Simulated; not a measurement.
# CuRu3N (Ru3CuN antiperovskite): lattice stability ahead of a resistivity run

Question: is the lattice of CuRu3N (Ru3CuN antiperovskite) stable, and if so, what are its coupling constant and resistivity?

Method: DFT PBE, scalar-relativistic, plane waves, PAW.

The structure was built from a prototype and need not be the compound's stable phase.

## (1) The structure

It takes space group Pm-3m (No. 221, cubic). Conventional cell: a = 3.832 Å, b = 3.832 Å, c = 3.832 Å, α = 90.00°, β = 90.00°, γ = 90.00°. Cu has 12 Ru at 2.71 Å nearest. Nearest to Ru lie 2 N at 1.92 Å. N has 6 Ru at 1.92 Å nearest. Farther neighbours and most contacts between anions are not listed.

## (2) Rough relaxation

The start is far from rest, so a relaxation with loose thresholds does the first part.

The input, input.yaml:

```yaml
crystal:
  lattice:
    - [3.83184, 0.0, 0.0]
    - [0.0, 3.83184, 0.0]
    - [0.0, 0.0, 3.83184]
  atoms:
    - { symbol: Cu, position: [0.0, 0.0, 0.0] }
    - { symbol: Ru, position: [0.5, 0.5, 0.0] }
    - { symbol: Ru, position: [0.5, 0.0, 0.5] }
    - { symbol: Ru, position: [0.0, 0.5, 0.5] }
    - { symbol: "N", position: [0.5, 0.5, 0.5] }
kpoints:
  mp_grid: { grid: [6, 6, 6] }
hamiltonian:
  xc: pbe
scf:
  occupations: { method: gaussian, width: 0.1 }
output:
  forces: true
  stress: true
  eigenvalues: true
relax:
  adjacent_minimum: "off"
  f_tol: 0.05
  max_steps: 80
  cell: { stress_tol: 0.5 }
```

The run is started by

```sh
$ dft run input.yaml --threads 4 --pin off --max-ram 16384MiB --backend cpu --events-out ev --progress --plain --runs-dir out
```

Numbers of over 12 decimals in the logs are rounded to 6 here.

The program printed:

```text
The last accepted step is kept in <dir> (removed where the run ends without a failure and the disk answers)
Engine: dft, aarch64-unknown-linux-gnu
Pseudopotentials: kind: paw
Pseudopotential: Cu, paw, valence charge 19, recommended cutoff 420 eV (normal), Cu.paw
Pseudopotential: Ru, paw, valence charge 16, recommended cutoff 420 eV (normal), Ru.paw
Pseudopotential: N, paw, valence charge 5, recommended cutoff 420 eV (normal), N.paw
Functional definition: PBE
  parameter kappa = 0.804
  parameter beta = 0.066725
  exchange = pbe_x(kappa = kappa, mu = beta*pi^2/3)
  correlation = pbe_c(beta = beta)
Crystal: 5 atoms, lattice volume = 56.263 Å³
Basis set: ecut = 420 eV, 1045 PW (Γ), exchange–correlation on 54×54×54 points (8 copies of the dense FFT grid, shifted against one another)
Bands: 44, of which v1, the nominal top of the filled ones, is band 36 counted from 1 (35 counted from 0)
Symmetry: 48 space group operations
Space group: Pm-3m (ITA 221), of the structure as read, at distance tolerance 3.8e-5 Å
k-points: 20 of 216
Non-local potential: Cu, projectors of the file, l = 0: 3, l = 1: 2, l = 2: 3, l = 3: 1
Non-local potential: Ru, projectors of the file, l = 0: 3, l = 1: 2, l = 2: 2, l = 3: 1
Non-local potential: N, projectors of the file, l = 0: 2, l = 1: 2, l = 2: 1
PAW form: soft (Blöchl's): semilocal exchange-correlation on the pseudo side does not see the compensation charge
PAW one-centre angular grid: Cu, 590 points (default); XC on 64 Gauss nodes
PAW one-centre angular grid: Ru, 590 points (default); XC on 64 Gauss nodes
PAW one-centre angular grid: N, 110 points (default); XC on 64 Gauss nodes
Initial density: superposition of atomic densities (neutral atoms: chi_scale 0, normalization atom), corrected by the library's trained network
Initial wavefunctions: pseudopotential atomic-orbital guess
Functional: x = pbe(κ = 0.804, μ = 0.219515), c = pbe(β = 0.066725)
SCF iter   1: F=—  HF=-24642.815446 eV  |F-HF|=—  |Δ(HF+E_count)|=         —  Δρ=1.20e-2  dr2=6.48e-2  ethr=1.77e-3  ⟨swp⟩=5.5  Hψ=3113  notcnv=0
preconditioner: auto → Kerker (q_TF=auto, 2.843 Å⁻¹)  [metal: Δε(μ)=0.022 eV  Ē_g=7.952 eV  σ=0.100 eV  W_gap=0.12  n_scr=26 (ndim 8)  ℏωp=31.3 eV  f_vac=0.000  D(μ)=8.89/eV (n_scr^D=146)]
SCF iter   2: F=—  HF=-24642.809316 eV  |F-HF|=—  |Δ(HF+E_count)|=   6.13e-3  Δρ=5.44e-3  dr2=1.54e-2  ethr=9.00e-5  ⟨swp⟩=1.0  Hψ=1040  notcnv=0
SCF iter   3: F=—  HF=-24642.807113 eV  |F-HF|=—  |Δ(HF+E_count)|=   2.20e-3  Δρ=1.95e-3  dr2=2.73e-3  ethr=2.14e-5  ⟨swp⟩=2.1  Hψ=1258  notcnv=0  defer=1
SCF iter   4: F=—  HF=-24642.806862 eV  |F-HF|=—  |Δ(HF+E_count)|=   2.51e-4  Δρ=7.01e-4  dr2=2.09e-4  ethr=3.79e-6  ⟨swp⟩=2.0  Hψ=1005  notcnv=0  defer=1
SCF iter   5: F=—  HF=-24642.806824 eV  |F-HF|=—  |Δ(HF+E_count)|=   3.82e-5  Δρ=1.03e-4  dr2=4.18e-6  ethr=2.91e-7  ⟨swp⟩=2.0  Hψ=1431  notcnv=0  defer=1
SCF iter   6: F=—  HF=-24642.806460 eV  |F-HF|=—  |Δ(HF+E_count)|=   3.63e-4  Δρ=3.24e-5  dr2=7.68e-7  ethr=5.81e-9  ⟨swp⟩=2.0  Hψ=1555  notcnv=0  defer=1
SCF iter   7: F=—  HF=-24642.806460 eV  |F-HF|=—  |Δ(HF+E_count)|=   1.20e-7  Δρ=2.49e-5  dr2=2.46e-7  ethr=1.07e-9  ⟨swp⟩=2.0  Hψ=1554  notcnv=0  defer=1
SCF iter   8: F=-24642.806460 eV  HF=-24642.806460 eV  |F-HF|=7.25e-9  |Δ(HF+E_count)|=   1.87e-8  Δρ=3.16e-6  dr2=4.24e-9  ethr=1.39e-10  ⟨swp⟩=8.2  Hψ=3165  notcnv=0
SCF 1 converged in 8 iterations: F = -24642.806460 eV  dr2 = 4.24e-9
  greatest PAW one-centre occupation: 1.000 electrons in one spin orbital (limit 2), on the Cu atom at site 0 (counted from 0), in its partial waves of l = 0
relax step   1: F+E_penalty+E_count = -24642.80646001 eV  Δ(F+E_penalty+E_count) = +0.000e0 eV  max|allowed force component| = 4.344e-29 eV/Å  Δτ_max = 0.0000 Å  P = +37.879 GPa  Ω = 56.263 Å³  (8 SCF iters, dr2 threshold 1.00e-7 eV, accepted)
Crystal: 5 atoms, lattice volume = 63.020 Å³
Basis set: ecut = 420 eV, 1237 PW (Γ), exchange–correlation on 54×54×54 points (8 copies of the dense FFT grid, shifted against one another)
Initial density: handed on by an earlier stage of this run
Initial wavefunctions: those handed on with the density
iter 1 solved again at ethr=6.04e-4 eV; its pass at ethr=3.10e-3 eV (dr2=4.35e-1 eV) is discarded
SCF iter   1: F=—  HF=-24643.604527 eV  |F-HF|=—  |Δ(HF+E_count)|=         —  Δρ=2.92e-2  dr2=4.36e-1  ethr=6.04e-4  ⟨swp⟩=1.0  Hψ=4239  notcnv=0
preconditioner: auto → Kerker (q_TF=auto, 2.790 Å⁻¹)  [metal: Δε(μ)=0.004 eV  Ē_g=7.059 eV  σ=0.100 eV  W_gap=0.02  n_scr=26 (ndim 8)  ℏωp=29.6 eV  f_vac=0.000  D(μ)=10.00/eV (n_scr^D=170)]
SCF iter   2: F=—  HF=-24643.534648 eV  |F-HF|=—  |Δ(HF+E_count)|=   6.99e-2  Δρ=1.12e-2  dr2=8.43e-2  ethr=6.04e-4  ⟨swp⟩=2.1  Hψ=1232  notcnv=0
SCF iter   3: F=—  HF=-24643.516673 eV  |F-HF|=—  |Δ(HF+E_count)|=   1.80e-2  Δρ=4.03e-3  dr2=9.29e-3  ethr=1.17e-4  ⟨swp⟩=2.0  Hψ=1361  notcnv=0  defer=13
SCF iter   4: F=—  HF=-24643.515663 eV  |F-HF|=—  |Δ(HF+E_count)|=   1.01e-3  Δρ=1.61e-3  dr2=1.02e-3  ethr=1.29e-5  ⟨swp⟩=2.0  Hψ=1154  notcnv=0  defer=13
SCF iter   5: F=—  HF=-24643.515709 eV  |F-HF|=—  |Δ(HF+E_count)|=   4.63e-5  Δρ=3.54e-4  dr2=7.15e-5  ethr=1.41e-6  ⟨swp⟩=2.4  Hψ=1298  notcnv=0  defer=13
SCF iter   6: F=—  HF=-24643.515281 eV  |F-HF|=—  |Δ(HF+E_count)|=   4.28e-4  Δρ=8.58e-5  dr2=4.94e-6  ethr=9.93e-8  ⟨swp⟩=2.0  Hψ=1157  notcnv=0  defer=13
SCF iter   7: F=—  HF=-24643.515284 eV  |F-HF|=—  |Δ(HF+E_count)|=   2.60e-6  Δρ=4.14e-5  dr2=9.96e-7  ethr=6.86e-9  ⟨swp⟩=2.0  Hψ=1532  notcnv=0  defer=13
SCF iter   8: F=-24643.515284 eV  HF=-24643.515284 eV  |F-HF|=5.09e-8  |Δ(HF+E_count)|=   4.85e-8  Δρ=1.10e-5  dr2=1.04e-7  ethr=6.94e-10  ⟨swp⟩=8.0  Hψ=3174  notcnv=0
SCF 2 converged in 8 iterations: F = -24643.515284 eV  dr2 = 1.04e-7
relax step   2: F+E_penalty+E_count = -24643.51528366 eV  Δ(F+E_penalty+E_count) = -7.088e-1 eV  max|allowed force component| = 1.081e-29 eV/Å  Δτ_max = 0.0000 Å  P = +0.036 GPa  Ω = 63.020 Å³  energy of the carried Pulay correction = -9.878e-3 eV  (8 SCF iters, dr2 threshold 5.00e-7 eV, accepted)
Initial wavefunctions: pseudopotential atomic-orbital guess (no wavefunctions were taken with the density)
iter 1 solved again at ethr=2.02e-7 eV; its pass at ethr=3.10e-3 eV (dr2=1.46e-4 eV) is discarded
SCF iter   1: F=—  HF=-24643.528096 eV  |F-HF|=—  |Δ(HF+E_count)|=         —  Δρ=1.37e-3  dr2=6.14e-5  ethr=2.02e-7  ⟨swp⟩=3.0  Hψ=5147  notcnv=0
preconditioner: auto → Kerker (q_TF=auto, 2.790 Å⁻¹)  [metal: Δε(μ)=0.012 eV  Ē_g=7.020 eV  σ=0.100 eV  W_gap=0.07  n_scr=26 (ndim 8)  ℏωp=29.6 eV  f_vac=0.000  D(μ)=10.95/eV (n_scr^D=178)]
SCF iter   2: F=—  HF=-24643.529606 eV  |F-HF|=—  |Δ(HF+E_count)|=   1.51e-3  Δρ=7.01e-4  dr2=1.36e-5  ethr=8.53e-8  ⟨swp⟩=2.0  Hψ=966  notcnv=0
SCF iter   3: F=—  HF=-24643.530274 eV  |F-HF|=—  |Δ(HF+E_count)|=   6.67e-4  Δρ=5.44e-5  dr2=4.62e-7  ethr=1.88e-8  ⟨swp⟩=2.0  Hψ=1075  notcnv=0
SCF iter   4: F=—  HF=-24643.530273 eV  |F-HF|=—  |Δ(HF+E_count)|=   4.93e-7  Δρ=1.69e-5  dr2=7.21e-8  ethr=6.42e-10  ⟨swp⟩=2.0  Hψ=1236  notcnv=0
SCF iter   5: F=—  HF=-24643.530273 eV  |F-HF|=—  |Δ(HF+E_count)|=   7.99e-8  Δρ=4.78e-6  dr2=9.93e-9  ethr=1.00e-10  ⟨swp⟩=2.0  Hψ=1505  notcnv=0
SCF iter   6: F=-24643.530273 eV  HF=-24643.530273 eV  |F-HF|=8.37e-10  |Δ(HF+E_count)|=  6.69e-10  Δρ=1.29e-6  dr2=6.03e-10  ethr=6.94e-12  ⟨swp⟩=4.0  Hψ=2683  notcnv=0
SCF 3 converged in 6 iterations: F = -24643.530273 eV  dr2 = 6.03e-10
relax step   3: F+E_penalty+E_count = -24643.53027333 eV  Δ(F+E_penalty+E_count) = -1.499e-2 eV  max|allowed force component| = 6.889e-30 eV/Å  Δτ_max = 0.0000 Å  P = +0.347 GPa  Ω = 63.020 Å³  stress off target by 3.47e-1 GPa  SCF on the basis re-selected at this cell (its energy is not comparable with the rows above)  (6 SCF iters)
basis re-selected at this cell: Δ(F+E_penalty+E_count) = -1.499e-2 eV, ΔP = +0.311 GPa vs the last step (what re-selecting the basis moved, of the pressure what is left beyond the Pulay correction that the steps carried, after the strain that the cell walked since its last selection, with what the two solves' SCF thresholds leave and, on support functions, any second-order correction that the steps lacked; it is no m [...]
SCF converged after 6 iterations
Free energy (F): -24643.530273 eV
Harris-Foulkes:  -24643.530273 eV  (|F-HF|=8.37e-10)
Internal energy: -24643.475569 eV  (E = F + TS)
E sigma→0 (E₀):  -24643.502921 eV
Entropy (-TS):   -0.054705 eV (-10.941 meV/atom)
Fermi energy:    19.248489 eV
--- Per-component energies (eV) ---
  E_band       = -621.890212
  E_kinetic    = 1973.813530
  E_local      = -8721.573659  (includes V_loc(G=0)·N_el)
  E_nonlocal   = 1472.267487
  E_hartree    = 3350.108307
  E_xc         = -718.391387
  E_vxc        = -905.837396  (∫ρ·V_xc dr)
  E_paw        = -12175.689521  (= ΣΔE_a)
  E_vpaw       = -1140.774890  (= ΣTr[D̂ρ^β])
  E_aug_tail   = 0.000014  (compensation charges beyond the density's cutoff)
  E_ewald      = -9824.010340
  E_smearing   = -0.054705  (= −TS)
  E_closure    = -0.000000  (closes the sum)
  Σ components = -24643.530273   (vs F -24643.530273, Δ=0.00e0)
--- Forces (eV/Å), atoms counted from 1 ---
  atom   1  Cu    -0.00000000    -0.00000000     0.00000000
  atom   2  Ru     0.00000000    -0.00000000     0.00000000
  atom   3  Ru    -0.00000000     0.00000000     0.00000000
  atom   4  Ru    -0.00000000     0.00000000     0.00000000
  atom   5  N     -0.00000000     0.00000000    -0.00000000
  max |Σ_I F_I| component: 1.49e-29 eV/Å
--- Stress (GPa, compression-positive) ---
        0.347426       0.000000      -0.000000
       -0.000000       0.347426      -0.000000
       -0.000000      -0.000000       0.347426
  P = ⅓ Tr σ = 0.3474 GPa (3.474 kbar)
--- Band table (eV; the first three rows and the last of 20) ---
  k-point 0: bands = [... 32 lower, 18.6407, 19.2067, 19.2067, 19.2067, 20.4914, 20.4914, 20.4914, 20.5128, ... 4 higher]
  k-point 1: bands = [... 32 lower, 18.8453, 18.8453, 18.8858, 19.1673, 20.2329, 20.2329, 20.2376, 20.4921, ... 4 higher]
  k-point 2: bands = [... 32 lower, 18.3630, 18.3630, 18.4892, 19.0975, 19.5544, 19.7568, 19.7568, 20.4935, ... 4 higher]
  k-point 19: bands = [... 32 lower, 19.3290, 19.3290, 19.3290, 19.4661, 19.4661, 20.2702, 20.2702, 20.2702, ... 4 higher]
--- Relaxed structure (2 steps of the walk, 2 accepted, 1 SCFs on fresh bases) ---
  F+E_penalty+E_count = -24643.53027333 eV   max|allowed force component| = 6.889e-30 eV/Å   (the final SCF, on the basis selected at the relaxed cell)
  cell:  # Å, volume = 63.0204 Å³
    - [3.979487, 0, 0]
    - [0, 3.979487, 0.0]
    - [0, 0.0, 3.979487]
  atoms:
    - { symbol: Cu, position: [0, 0, 0] }
    - { symbol: Ru, position: [0.5, 0.5, 0] }
    - { symbol: Ru, position: [0.5, 0, 0.5] }
    - { symbol: Ru, position: [0, 0.5, 0.5] }
    - { symbol: N, position: [0.5, 0.5, 0.5] }
```

The job ended after 2.5 s (4 threads of Arm Neoverse V2, shared host; peak memory 0.41 GiB).

Step by step:

| step | energy less that of the first step (eV) | largest force component (eV/Å) | pressure (GPa) | volume (Å³) |
| --- | --- | --- | --- | --- |
| 1 | 0.0000 | 0.0000 | 37.88 | 56.26 |
| 2 | -0.7088 | 0.0000 | 0.04 | 63.02 |
| 3* | -0.7238 | 0.0000 | 0.35 | 63.02 |

Relaxation steps marked * repeat the geometry before them on a plane-wave basis chosen anew for their cell, so energy and pressure can jump there.

Forces are held to the 48 operations that the run works with; a distortion that breaks them can't arise in this run.

| conventional cell, symmetrised | before | after | change |
| --- | --- | --- | --- |
| a (Å) | 3.832 | 3.979 | +3.9 % |
| b (Å) | 3.832 | 3.979 | +3.9 % |
| c (Å) | 3.832 | 3.979 | +3.9 % |
| volume (Å³/atom) | 11.25 | 12.60 | +12.0 % |

The relaxed structure:

```
Cu Ru N
1.0
     3.97949    0.00000    0.00000
     0.00000    3.97949    0.00000
     0.00000    0.00000    3.97949
Cu Ru N
1 3 1
Direct
  0.00000 0.00000 0.00000
  0.50000 0.50000 0.00000
  0.50000 0.00000 0.50000
  0.00000 0.50000 0.50000
  0.50000 0.50000 0.50000
```

Numbers from this step:

| Quantity | Value |
| --- | --- |
| pressure | 0.3474 GPa |
| volume per atom | 12.60 Å³ |
| metallic on mesh | yes |
| gap on the k-mesh | 0 eV |

The largest force is now zero by symmetry and the largest stress component 0.35 GPa.

## (3) Relaxing cell and atoms

Lattice constant and positions set the bands and the force constants, so the cell is relaxed first.

input.yaml, the sections that differ from step 2:

```yaml
crystal:
  lattice:
    - [3.9794874775, 0.0, 0.0]
    - [0.0, 3.9794874775, 0.0]
    - [0.0, 0.0, 3.9794874775]
  atoms:
    - { symbol: Cu, position: [0.0, 0.0, 0.0] }
    - { symbol: Ru, position: [0.5, 0.5, 0.0] }
    - { symbol: Ru, position: [0.5, 0.0, 0.5] }
    - { symbol: Ru, position: [0.0, 0.5, 0.5] }
    - { symbol: "N", position: [0.5, 0.5, 0.5] }
relax:
  adjacent_minimum: "off"
  f_tol: 0.005
  max_steps: 80
  cell: { stress_tol: 0.05 }
# kpoints, hamiltonian, scf, output: as in step 2
```

The program printed:

```text
[the first part of the log is left out]
  E_ewald      = -9819.503978
  E_smearing   = -0.054760  (= −TS)
  E_closure    = -0.000000  (closes the sum)
  Σ components = -24643.530390   (vs F -24643.530390, Δ=0.00e0)
[...]
--- Stress (GPa, compression-positive) ---
        0.000962       0.000000      -0.000000
        0.000000       0.000962       0.000000
       -0.000000       0.000000       0.000962
  P = ⅓ Tr σ = 0.0010 GPa (0.010 kbar)
--- Band table (eV; the first three rows and the last of 20) ---
[...]
--- Relaxed structure (3 steps of the walk, 3 accepted, 1 SCFs on fresh bases) ---
[...]
cell:  # Å, volume = 63.1072 Å³
    - [3.981314, 0, 0]
    - [0, 3.981314, 0.0]
    - [0, 0.0, 3.981314]
  atoms:
    - { symbol: Cu, position: [0, 0, 0] }
    - { symbol: Ru, position: [0.5, 0.5, 0] }
    - { symbol: Ru, position: [0.5, 0, 0.5] }
    - { symbol: Ru, position: [0, 0.5, 0.5] }
    - { symbol: N, position: [0.5, 0.5, 0.5] }
```

It took 3.7 s on 4 threads; peak memory 0.42 GiB.

Little changed from the start: no atom moved by 0.005 Å and no cell edge by 0.1 %.

This step gave:

```
pressure        : 9.62e-4 GPa
volume per atom : 12.62 Å³
```

The largest force is now zero by symmetry and the largest stress component 9.6e-4 GPa, small enough for phonons.

(Part 1 of 2 ends here.)

[Logs are printed without paths, hosts, clocks, repeated set-up lines and the standing remarks that a program may print on its own settings, such as how far it seeks lower states.]

[Hosts, paths, dates, database ids (printed as entryN), source tags and the programs' standing remarks are cut or masked in the printed files.]
